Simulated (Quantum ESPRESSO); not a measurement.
**Simulated XPS, UPS and emission spectra of CaF2**

Aim: the valence spectrum of CaF2 from He I to hard X-rays, and which orbitals make each feature.

Calculated with Quantum ESPRESSO 7.5; DFT, LDA, plane waves, ultrasoft GBRV pseudopotentials, scalar-relativistic.

## (1) Starting point

Symmetry: Fm-3m, No. 225, cubic system. Conventional cell: a = 5.462 Å, b = 5.462 Å, c = 5.462 Å, α = 90.00°, β = 90.00°, γ = 90.00°. Nearest to Ca lie 8 F at 2.37 Å. Nearest to F lie 4 Ca at 2.37 Å. Farther neighbours and most contacts between anions are not listed.

As a file:

```cif
data_structure
_symmetry_space_group_name_H-M 'Fm-3m'
_symmetry_Int_Tables_number 225
_cell_length_a 5.4620
_cell_length_b 5.4620
_cell_length_c 5.4620
_cell_angle_alpha 90.000
_cell_angle_beta 90.000
_cell_angle_gamma 90.000
_cell_volume 162.95
loop_
_atom_site_label
_atom_site_type_symbol
_atom_site_symmetry_multiplicity
_atom_site_Wyckoff_symbol
_atom_site_fract_x
_atom_site_fract_y
_atom_site_fract_z
_atom_site_occupancy
Ca1 Ca 4 a 0.00000 0.00000 0.00000 1
F1 F 8 c 0.25000 0.25000 0.75000 1
```

## (2) The base run: self-consistent run

First the self-consistent run; potential, DOS and bands follow from it in later steps.

Input file scf.in:

```
&control
  calculation = 'scf'
  prefix = 'pes'
  outdir = './tmp'
  pseudo_dir = './pp'
  tprnfor = .true.
  tstress = .true.
/
&system
  ibrav = 0
  nat = 3
  ntyp = 2
  ecutwfc = 40.0
  ecutrho = 200.0
  occupations = 'smearing'
  nbnd = 22
  smearing = 'fd'
  degauss = 0.00147
/
&electrons
  conv_thr = 1.8e-08
  mixing_beta = 0.5
  electron_maxstep = 120
/
ATOMIC_SPECIES
Ca 40.0780 ca_lda_v1.uspp.F.UPF
F 18.9984 f_lda_v1.4.uspp.F.UPF
CELL_PARAMETERS angstrom
 0.000000000 2.731000000 2.731000000
 2.731000000 0.000000000 2.731000000
 2.731000000 2.731000000 0.000000000
ATOMIC_POSITIONS crystal
Ca 0.000000000 0.000000000 0.000000000
F 0.750000000 0.750000000 0.750000000
F 0.250000000 0.250000000 0.250000000
K_POINTS automatic
8 8 8 0 0 0
```

The run is started by

```bash
$ OMP_NUM_THREADS=1 mpirun -n 4 pw.x -nk 4 -in scf.in > scf.out
```

The program printed:

```text
Program PWSCF v.7.5 starts

     This program is part of the open-source Quantum ESPRESSO suite
     for quantum simulation of materials; please cite
         "P. Giannozzi et al., J. Phys.:Condens. Matter 21 395502 (2009);
         "P. Giannozzi et al., J. Phys.:Condens. Matter 29 465901 (2017);
         "P. Giannozzi et al., J. Chem. Phys. 152 154105 (2020);
          URL
     in publications or presentations arising from this work. More details at

     Parallel version (MPI & OpenMP), running on       4 processor cores
     Number of MPI processes:                 4
     Threads/MPI process:                     1

     MPI processes distributed on     1 nodes
     49252 MiB available memory on the printing compute node when the environment starts

     Current dimensions of program PWSCF are:
     Max number of different atomic species (ntypx) = 10
     Max number of k-points (npk) =  40000
     Max angular momentum in pseudopotentials (lmaxx) =  4
     Message from routine setup:
     using ibrav=0 with symmetry is DISCOURAGED, use correct ibrav instead

     K-points division:     npool     =       4
     Subspace diagonalization in iterative solution of the eigenvalue problem:
     a serial algorithm will be used

     G-vector sticks info
     --------------------
     sticks:   dense  smooth     PW     G-vecs:    dense   smooth      PW
     Sum         745     583    187                13323     9377    1687

     Using Slab Decomposition

     bravais-lattice index     =            0
     lattice parameter (alat)  =       7.2985  a.u.
     unit-cell volume          =     274.9107 (a.u.)^3
     number of atoms/cell      =            3
     number of atomic types    =            2
     number of electrons       =        24.00
     number of Kohn-Sham states=           22
     kinetic-energy cutoff     =      40.0000  Ry
     charge density cutoff     =     200.0000  Ry
     scf convergence threshold =      1.8E-08
     mixing beta               =       0.5000
     number of iterations used =            8  plain     mixing
     Exchange-correlation=  SLA  PZ   NOGX NOGC
                           (   1   1   0   0   0   0   0)

     celldm(1)=   7.298533  celldm(2)=   0.000000  celldm(3)=   0.000000
     celldm(4)=   0.000000  celldm(5)=   0.000000  celldm(6)=   0.000000

     crystal axes: (cart. coord. in units of alat)
               a(1) = (   0.000000   0.707107   0.707107 )
               a(2) = (   0.707107   0.000000   0.707107 )
               a(3) = (   0.707107   0.707107   0.000000 )

     reciprocal axes: (cart. coord. in units 2 pi/alat)
               b(1) = ( -0.707107  0.707107  0.707107 )
               b(2) = (  0.707107 -0.707107  0.707107 )
               b(3) = (  0.707107  0.707107 -0.707107 )

     PseudoPot. # 1 for Ca read from file:
     ./pp/ca_lda_v1.uspp.F.UPF
     Pseudo is Ultrasoft + core correction, Zval = 10.0
     Generated by new atomic code, or converted to UPF format
     Using radial grid of  845 points,  6 beta functions with:
                l(1) =   0
                l(2) =   0
                l(3) =   1
                l(4) =   1
                l(5) =   2
                l(6) =   2
     Q(r) pseudized with  8 coefficients,  rinner =    1.500   1.500   1.500
                                                       1.500   1.500

     PseudoPot. # 2 for F  read from file:
     ./pp/f_lda_v1.4.uspp.F.UPF
     Pseudo is Ultrasoft, Zval =  7.0
     Generated by new atomic code, or converted to UPF format
     Using radial grid of  799 points,  4 beta functions with:
                l(1) =   0
                l(2) =   0
                l(3) =   1
                l(4) =   1
     Q(r) pseudized with  8 coefficients,  rinner =    0.950   0.950   0.950

     atomic species   valence    mass     pseudopotential
     Ca               10.00    40.07800     Ca( 1.00)
     F                 7.00    18.99840     F ( 1.00)

     48 Sym. Ops., with inversion, found

   Cartesian axes

     site n.     atom                  positions (alat units)
         1        Ca     tau(   1) = (   0.0000000   0.0000000   0.0000000  )
         2        F      tau(   2) = (   1.0606602   1.0606602   1.0606602  )
         3        F      tau(   3) = (   0.3535534   0.3535534   0.3535534  )

     number of k points=    29  Fermi-Dirac smearing, width (Ry)=  0.0015
                       cart. coord. in units 2pi/alat
        k(    1) = (   0.0000000   0.0000000   0.0000000), wk =   0.0039062
        k(    2) = (   0.0883883   0.0883883  -0.0883883), wk =   0.0312500
        k(    3) = (   0.1767767   0.1767767  -0.1767767), wk =   0.0312500
        k(    4) = (   0.2651650   0.2651650  -0.2651650), wk =   0.0312500
        k(    5) = (  -0.3535534  -0.3535534   0.3535534), wk =   0.0156250
        k(    6) = (   0.1767767   0.0000000   0.0000000), wk =   0.0234375
        k(    7) = (   0.2651650   0.0883883  -0.0883883), wk =   0.0937500
        k(    8) = (   0.3535534   0.1767767  -0.1767767), wk =   0.0937500
        k(    9) = (  -0.2651650  -0.4419417   0.4419417), wk =   0.0937500
        k(   10) = (  -0.1767767  -0.3535534   0.3535534), wk =   0.0937500
        k(   11) = (  -0.0883883  -0.2651650   0.2651650), wk =   0.0937500
        k(   12) = (   0.0000000  -0.1767767   0.1767767), wk =   0.0468750
        k(   13) = (   0.3535534   0.0000000   0.0000000), wk =   0.0234375
        k(   14) = (   0.4419417   0.0883883  -0.0883883), wk =   0.0937500
        k(   15) = (  -0.1767767  -0.5303301   0.5303301), wk =   0.0937500
        k(   16) = (  -0.0883883  -0.4419417   0.4419417), wk =   0.0937500
[...]
k(   22) = (   0.3535534   0.1767767   0.0000000), wk =   0.0937500
        k(   23) = (  -0.2651650  -0.4419417   0.6187184), wk =   0.1875000
        k(   24) = (  -0.1767767  -0.3535534   0.5303301), wk =   0.0937500
        k(   25) = (  -0.1767767  -0.5303301   0.7071068), wk =   0.0937500
        k(   26) = (  -0.0883883  -0.4419417   0.6187184), wk =   0.1875000
        k(   27) = (   0.0000000  -0.3535534   0.5303301), wk =   0.0937500
        k(   28) = (  -0.7071068   0.1767767  -0.0000000), wk =   0.0468750
        k(   29) = (  -0.7071068   0.3535534   0.0000000), wk =   0.0234375

     Dense  grid:    13323 G-vectors     FFT dimensions: (  36,  36,  36)

     Smooth grid:     9377 G-vectors     FFT dimensions: (  30,  30,  30)

     Estimated max dynamical RAM per process >      25.84 MB

     Estimated total dynamical RAM >      93.59 MB

     Check: negative core charge=   -0.000001

[...]
estimated scf accuracy    <       0.00003972 Ry

     iteration #  5     ecut=    40.00 Ry     beta= 0.50
     Davidson diagonalization with overlap
     ethr =  1.65E-07,  avg # of iterations =  4.1

     total cpu time spent up to now is        1.2 secs

     total energy              =    -172.58923786 Ry
     estimated scf accuracy    <       0.00000174 Ry

     iteration #  6     ecut=    40.00 Ry     beta= 0.50
     Davidson diagonalization with overlap
     ethr =  7.25E-09,  avg # of iterations =  1.8

     total cpu time spent up to now is        1.3 secs

     total energy              =    -172.58923802 Ry
     estimated scf accuracy    <       0.00000007 Ry

     iteration #  7     ecut=    40.00 Ry     beta= 0.50
     Davidson diagonalization with overlap
     ethr =  2.80E-10,  avg # of iterations =  1.8

     total cpu time spent up to now is        1.4 secs

     End of self-consistent calculation

          k = 0.0000 0.0000 0.0000 (  1211 PWs)   bands (ev):

   -32.5753 -16.6115 -15.7958 -13.7592 -13.7592 -13.7592   0.7709   0.7709
     0.7709   2.6764   2.6764   2.6764   9.8386  11.9804  11.9804  14.1373
    14.1373  14.1373  19.4184  19.4184  19.4184  25.2722

          k = 0.0884 0.0884-0.0884 (  1197 PWs)   bands (ev):

   -32.5700 -16.6577 -15.8382 -13.7658 -13.7658 -13.6826   0.8431   0.8431
     0.9026   2.4859   2.6022   2.6022  10.2447  12.0137  12.0137  13.9833
    14.0965  14.0965  18.7141  19.7574  19.7574  25.7778

          k = 0.1768 0.1768-0.1768 (  1179 PWs)   bands (ev):

   -32.5571 -16.7372 -15.9756 -13.7819 -13.7819 -13.4906   1.0321   1.0321
     1.2127   2.0905   2.4151   2.4151  11.1665  12.0932  12.0932  13.7222
    13.9978  13.9978  17.4584  20.6587  20.6587  24.8095

          k = 0.2652 0.2652-0.2652 (  1170 PWs)   bands (ev):

   -32.5441 -16.7726 -16.1564 -13.7978 -13.7978 -13.2936   1.2592   1.2592
     1.5079   1.7627   2.1977   2.1977  12.0614  12.1712  12.1712  13.5350
    13.8990  13.8990  16.5606  21.7487  21.7487  24.0488

          k =-0.3536-0.3536 0.3536 (  1170 PWs)   bands (ev):

   -32.5388 -16.7703 -16.2472 -13.8043 -13.8043 -13.2115   1.3797   1.3797
     1.6067   1.6594   2.0837   2.0837  12.2028  12.2028  12.5916  13.2397
    13.8583  13.8583  16.3585  22.3007  22.3007  23.7688

          k = 0.1768 0.0000 0.0000 (  1187 PWs)   bands (ev):

   -32.5682 -16.6766 -15.8449 -13.7758 -13.7758 -13.6452   0.8206   0.8206
     1.0469   2.2150   2.6861   2.6861  10.3778  11.9315  12.1064  13.9363
    14.0710  14.0710  19.0927  19.5470  19.5470  25.0510

          k = 0.2652 0.0884-0.0884 (  1181 PWs)   bands (ev):

   -32.5578 -16.7475 -15.9446 -13.7942 -13.7696 -13.5082   0.9304   0.9399
     1.3861   1.7803   2.5841   2.6175  11.0849  11.9554  12.2315  13.6477
    13.9877  14.0232  18.1539  19.9527  20.3932  23.9156

          k = 0.3536 0.1768-0.1768 (  1174 PWs)   bands (ev):

   -32.5449 -16.7806 -16.1357 -13.8101 -13.7397 -13.3492   1.0994   1.1252
     1.4326   1.7807   2.3799   2.4270  11.5884  12.3119  12.3404  13.4068
    13.8938  14.0932  17.0946  20.7695  21.5643  22.7799

          k =-0.2652-0.4419 0.4419 (  1176 PWs)   bands (ev):

[...]
13.8422  14.3058  16.5442  21.5789  21.6832  22.6394

          k =-0.1768-0.3536 0.3536 (  1173 PWs)   bands (ev):

[...]
13.8645  14.2772  16.6546  20.7364  22.4164  23.2300

          k =-0.0884-0.2652 0.2652 (  1178 PWs)   bands (ev):

[...]
13.9500  14.0816  17.3801  19.9554  21.8415  23.9581

          k = 0.0000-0.1768 0.1768 (  1169 PWs)   bands (ev):

[...]
14.0469  14.0480  18.2631  19.5544  20.5953  24.9261

          k = 0.3536 0.0000 0.0000 (  1174 PWs)   bands (ev):

[...]
13.9304  13.9304  18.9397  19.8070  19.8070  22.5585

          k = 0.4419 0.0884-0.0884 (  1181 PWs)   bands (ev):

[...]
13.8583  14.0886  18.2072  20.1586  20.6586  21.2687

          k =-0.1768-0.5303 0.5303 (  1172 PWs)   bands (ev):

[...]
13.8085  15.0455  17.2602  19.9888  20.8473  21.8458

          k =-0.0884-0.4419 0.4419 (  1169 PWs)   bands (ev):

[...]
13.8115  15.4335  17.0873  19.1173  21.7099  22.5816

          k = 0.0000-0.3536 0.3536 (  1171 PWs)   bands (ev):

[...]
k = 0.5303-0.0000 0.0000 (  1182 PWs)   bands (ev):

[...]
k =-0.0884-0.6187 0.6187 (  1170 PWs)   bands (ev):

[...]
k = 0.0000-0.5303 0.5303 (  1154 PWs)   bands (ev):

[...]
k =-0.7071 0.0000 0.0000 (  1162 PWs)   bands (ev):

[...]
k = 0.3536 0.1768 0.0000 (  1179 PWs)   bands (ev):

[...]
k =-0.2652-0.4419 0.6187 (  1172 PWs)   bands (ev):

[...]
k =-0.1768-0.3536 0.5303 (  1176 PWs)   bands (ev):

[...]
k =-0.1768-0.5303 0.7071 (  1183 PWs)   bands (ev):

[...]
13.8204  14.8634  18.1945  19.5686  19.8339  21.8179

          k =-0.0884-0.4419 0.6187 (  1174 PWs)   bands (ev):

   -32.5285 -16.7488 -16.4439 -13.8600 -13.5544 -13.2640   0.5539   0.9432
     1.5838   2.1187   2.5997   2.7504  11.1554  12.5899  12.6669  13.0450
    13.7969  16.1858  17.5039  18.8231  19.6976  23.0041

          k = 0.0000-0.3536 0.5303 (  1176 PWs)   bands (ev):

   -32.5302 -16.6486 -16.5343 -13.8464 -13.4334 -13.4028   0.7252   0.8961
     1.8142   1.8228   2.4902   2.7357  11.2554  12.4617  12.8015  12.9414
    13.8091  15.7897  17.7605  18.4600  20.4242  23.6618

          k =-0.7071 0.1768-0.0000 (  1172 PWs)   bands (ev):

   -32.5267 -16.8866 -16.2846 -13.8737 -13.7083 -13.1236   0.2904   1.0836
     1.4277   2.3524   2.6007   2.8977  10.9632  12.4657  12.7959  13.3357
    13.7855  16.7140  17.3100  18.4772  19.5639  21.8719

          k =-0.7071 0.3536 0.0000 (  1176 PWs)   bands (ev):

   -32.5267 -16.6154 -16.6154 -13.8751 -13.3853 -13.3853   0.6136   0.7428
     1.8707   1.8707   2.6501   2.8447  11.1490  12.5916  12.7835  12.7835
    13.7962  17.1168  18.2310  18.2508  18.2508  24.4353

     the Fermi energy is     3.9454 ev

!    total energy              =    -172.58923804 Ry
     estimated scf accuracy    <          1.1E-09 Ry
     smearing contrib. (-TS)   =       0.00000000 Ry
     internal energy E=F+TS    =    -172.58923804 Ry

     The total energy is F=E-TS. E is the sum of the following terms:
     one-electron contribution =     -68.35670426 Ry
     hartree contribution      =      46.03555595 Ry
     xc contribution           =     -30.21611236 Ry
     ewald contribution        =    -120.05197737 Ry

     convergence has been achieved in   7 iterations

     Forces acting on atoms (cartesian axes, Ry/au):

     atom    1 type  1   force =     0.00000000    0.00000000   -0.00000000
     atom    2 type  2   force =     0.00000000    0.00000000    0.00000000
     atom    3 type  2   force =     0.00000000    0.00000000    0.00000000

     Total force =     0.000000     Total SCF correction =     0.000000

     Computing stress (Cartesian axis) and pressure

          total   stress  (Ry/bohr**3)                   (kbar)     P=      -68.38
  -0.00046485  -0.00000000  -0.00000000          -68.38       -0.00       -0.00
  -0.00000000  -0.00046485  -0.00000000           -0.00      -68.38       -0.00
  -0.00000000  -0.00000000  -0.00046485           -0.00       -0.00      -68.38

     XML data file, charge density, pseudopotentials, collected wavefunctions

     Called by init_run:

     Called by electrons:

     Called by c_bands:

     Called by *egterg:

     Called by h_psi:
                                        0.00s GPU  (     218 calls)

     General routines

     Parallel routines

=------------------------------------------------------------------------------=
   JOB DONE.
=------------------------------------------------------------------------------=
```

The job ended after 2.1 s (4 MPI ranks of AMD EPYC 9R45, shared host; 7.8 s of CPU time).

This step gave:

* free energy: -2348.1962 eV
* Fermi energy: 3.945 eV
* pressure: -6.838 GPa
* gap on the k-mesh: 6.902 eV

At this level the gap is 6.90 eV on the k-mesh of the self-consistent run, which can miss the band edges.

[end of part 1 of 7]

[Logs are printed without paths, hosts, clocks, repeated set-up lines and the standing remarks that a program may print on its own settings, such as how far it seeks lower states.]

[Hosts, paths, dates, database ids (printed as entryN), source tags and the programs' standing remarks are cut or masked in the printed files.]

[Maps of the electrostatic potential energy from the unnamed code leave out the sawtooth potential of an applied field or a dipole correction, so their vacuum need not be flat; work functions include it.]

[Peak lists hold at most the 14 tallest peaks of each spectrum; further lines can be left out.]
